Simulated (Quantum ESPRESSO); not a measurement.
# Angle-resolved view of the (110) face of zinc-blende BN (18-atom slab), part 5 of 5

Aim: the bands that angle-resolved photoemission would see on the (110) face of zinc-blende BN (18-atom slab), and the vacuum level.

Quantum ESPRESSO 7.5; DFT, PBEsol, plane waves, ultrasoft GBRV pseudopotentials, scalar-relativistic.

So far, gap on the k-mesh (eV): step 2 (relaxation) 2.40; step 3 (self-consistent run) 2.40.

## (6) Bands by layer (continued)

A(k,E), middle over k along the path and E. Zero: valence-band maximum.

Ten even steps from '_' (0.01 eV⁻¹) to '@' (3.66 eV⁻¹), each cell a mean:
```
__________________________________________________________________________
__________________________________________________________________________
__________________________________________________________________________
__________________________________________________________________________
__________________________________________________________________________
__________________________________________________________________________
__________________________________________________________________________
__________________________________________________________________________
__________________........________________________________________________
__________________::--::::..______________________________________________
________________::::::::----..____________________________________________
____________..::++==========**--..________________________________________
______........++::::::::::--==##**--::::::::::....________________________
____....__..::::..........::::--##@@@@@@%%##++++====------::..____________
::..____..--==::::::::::::..::::--##@@##++++++====--======++++--::::::::::
........--::--::::..::::::::::::==++**##++::::--::::----------==::........
......----==::............::::--++--::::++==..::==::::..::::----++::......
....--==----::::::::::::------==--......::++--..::::..::......::--==::....
::--++::==::..::::::::::::::--==..____....::==....::::::::::::::::++==--::
%%%%==----::::::------::::::--....::::::::..----..::--......::::::--####%%
%%++++++::....::::::....::--..__....__..::::..==::__..::........::--**@@%%
------++==--::....____..::::__..__________::....--....::::::::==++==::::--
```
Columns: k along the path (Å⁻¹) from 0 to 4.20 (not evenly spaced); rows upwards: E (eV) from -6.37 to 3.96.

Peaks of A(k,E) at the labelled points: for each region the eleven nearest the zero at most, each over 6 % of that point's highest, and the highest may be left out; weight and spread sum the levels within three half widths or 0.3 eV, so near peaks share levels. Peaks of the spectral function, the first 40 of 80 rows:

```tsv
point	weight on	E (eV)	A (1/eV)	weight near the peak	rms spread of levels (eV)
X	total	-6.19	4.593	4	0.185
X	total	-5.33	7.666	9	0.309
X	total	-4.03	3.109	3	0.251
X	total	-3.65	2.696	4	0.445
X	total	-3.05	3.557	3	0.282
X	total	-0.51	3.023	2	0.058
X	total	2.43	3.189	2	0.028
X	top	-6.21	1.433	0.938	0.115
X	top	-5.03	0.896	0.776	0.214
X	top	-4.01	1	1.094	0.255
X	top	-3.65	0.951	1.341	0.411
X	top	-3.05	0.816	0.845	0.297
X	top	-0.51	1.356	0.908	0.058
X	top	2.43	1.41	0.894	0.028
X	middle	-5.81	3.216	4.209	0.266
X	middle	-5.35	3.796	4.512	0.29
X	middle	-4.25	0.72	0.371	0.123
X	middle	-3.03	1.284	0.767	0.023
Γ	total	-5.37	4.702	4	0.185
Γ	total	-4.51	4.777	4	0.21
Γ	total	-3.65	2.437	3	0.27
Γ	total	-3.09	3.858	4	0.357
Γ	total	-2.69	2.595	3	0.207
Γ	total	-1.33	4.272	5	0.355
Γ	total	-0.73	2.984	3	0.318
Γ	total	-0.45	3.087	4	0.296
Γ	total	-0.09	3.573	3	0.193
Γ	top	-4.99	1.072	1.93	0.393
Γ	top	-4.51	1.402	1.242	0.215
Γ	top	-3.65	0.499	0.628	0.262
Γ	top	-3.07	0.852	0.813	0.341
Γ	top	-2.69	0.531	0.63	0.198
Γ	top	-1.79	0.741	0.938	0.249
Γ	top	-1.29	0.961	1.133	0.358
Γ	top	-0.77	0.583	0.726	0.286
Γ	top	-0.07	1.136	0.772	0.116
Γ	middle	-5.33	1.459	1.062	0.131
Γ	middle	-4.51	1.428	0.983	0.154
Γ	middle	-3.65	0.853	0.945	0.279
Γ	middle	-3.09	1.104	1.186	0.366
```

States with weight above 0.08 nearest the zero at X of the zone, within the window kept, -6.7 to 4.0 eV (levels that the program groups as degenerate share a row):

```tsv
E (eV)	weight, total	weight, top	weight, middle
-4.89	1.00	0.20	0.27
-4.25	1.00	0.34	0.23
-3.99	1.00	0.34	0.14
-3.64	1.00	0.41	0.06
-3.06	1.00	0.25	0.30
-3.02	1.00	0.19	0.46
-0.57	1.00	0.46	0.03
-0.45	1.00	0.45	0.04
2.40	1.00	0.43	0.09
2.46	1.00	0.46	0.04
```

States with weight above 0.08 nearest the zero at Γ of the zone, within the window kept, -6.7 to 4.0 eV (levels that the program groups as degenerate share a row):

```tsv
E (eV)	weight, total	weight, top	weight, middle
-3.06	1.00	0.26	0.26
-2.65	1.00	0.19	0.24
-1.82	1.00	0.29	0.33
-1.55	1.00	0.17	0.52
-1.34	1.00	0.16	0.47
-1.23	1.00	0.32	0.26
-0.76	1.00	0.20	0.21
-0.46	1.00	0.05	0.65
-0.12	1.00	0.39	0.08
0.00	1.00	0.33	0.17
```

States with weight above 0.08 nearest the zero at Y of the zone, within the window kept, -6.7 to 4.0 eV (levels that the program groups as degenerate share a row):

```tsv
E (eV)	weight, total	weight, top	weight, middle
-2.72	1.00	0.12	0.56
-2.70	1.00	0.10	0.08
-2.61	1.00	0.29	0.33
-2.49	1.00	0.12	0.71
-2.46	1.00	0.06	0.71
-2.41	1.00	0.25	0.10
-2.38	1.00	0.05	0.40
-2.31	1.00	0.12	0.35
-0.40	1.00	0.46	0.02
-0.37	1.00	0.46	0.02
```

States with weight above 0.08 nearest the zero at S of the zone, within the window kept, -6.7 to 4.0 eV (levels that the program groups as degenerate share a row):

```tsv
E (eV)	weight, total	weight, top	weight, middle
-4.31	1.00	0.32	0.23
-3.65	1.00	0.24	0.23
-3.58	1.00	0.19	0.39
-3.54	1.00	0.30	0.33
-2.97	1.00	0.15	0.53
-2.72	1.00	0.08	0.64
-2.67	1.00	0.28	0.20
-2.46	1.00	0.16	0.42
-0.14	1.00	0.45	0.03
-0.04	1.00	0.44	0.04
```

## (7) Results

* ionisation potential: 6.71 eV
* electron affinity (Kohn–Sham): 4.31 eV
* states held at the top: -0.04 eV at S (44 % on each face); -0.14 eV at S (45 % on each face); -0.37 eV at Y (46 % on each face); -0.40 eV at Y (46 % on each face)

The valence top of the (110) face of zinc-blende BN (18-atom slab) lies 6.71 eV below the vacuum and the lowest empty level 4.31 eV. The gap on the path is indirect, from Γ to X. 7 levels of weight over 0.3 between −3.0 and 3.0 eV at the labelled points keep to the outer layers (over 36 % in the top region, under 6 % in the middle), as surface states do; of these the nearest to the zero is at -0.04 eV (S). At 21.2 eV the valence spectrum has its highest listed peaks within 10.8 eV at 0.3 eV (N 2p), 3.1 eV (N 2p), 4.1 eV (N 2p) and 8.5 eV (N 2p). At 1486.7 eV the valence spectrum has its highest listed peaks within 13 eV at 0.3 eV (N 2s), 3.1 eV (N 2p), 5.2 eV (mixed, N 2p leading), 7.2 eV (N 2s) and 8.5 eV (mixed, N 2s leading), and the deeper N 2s line at 15.4 eV is higher still. The shell named is the one with most of the intensity, cross sections included, not always the one with most states there. In the main run, from 1486.7 eV towards hard X-rays the N 2s share grows by 12 points, as its cross section falls more slowly with photon energy than those of the shells it gains on. The slab's own atoms span 10.2 Å, so bulk bands appear as a few quantum-well levels, and states of the two faces can mix. The affinity uses the Kohn–Sham gap, which is too small, so the true affinity is lower and the true ionisation potential usually higher.

Measured cost of this study's runs, whether or not they are used above (PBEsol, BN, 18 atoms, cutoff 544.2 eV), on shared hosts:

| program | run | k-mesh | hardware | wall time |
| --- | --- | --- | --- | --- |
| Quantum ESPRESSO's pw.x | relaxation of atoms | 8×6×1 | 4 MPI ranks of Arm Neoverse V2 | 7 min |
| Quantum ESPRESSO's pw.x | SCF | 10×8×1 | 4 MPI ranks of Arm Neoverse V2 | 81 s |
| Quantum ESPRESSO's pp.x and average.x | post-processing | 10×8×1 | 1 thread of Arm Neoverse V2 | 1.4 s |
| Quantum ESPRESSO's projwfc.x | projections | 10×8×1 | 4 MPI ranks of Arm Neoverse V2 | 1.9 s |
| Quantum ESPRESSO's pw.x | bands at fixed density | – | 4 MPI ranks of Arm Neoverse V2 | 49 s |

Each time is that of one step. Some steps read the files of earlier runs, which need not all be listed here.

[Logs are printed without paths, hosts, clocks, repeated set-up lines and the standing remarks that a program may print on its own settings, such as how far it seeks lower states.]

[Hosts, paths, dates, database ids (printed as entryN), source tags and the programs' standing remarks are cut or masked in the printed files.]

[Maps of the electrostatic potential energy from the unnamed code leave out the sawtooth potential of an applied field or a dipole correction, so their vacuum need not be flat; work functions include it.]
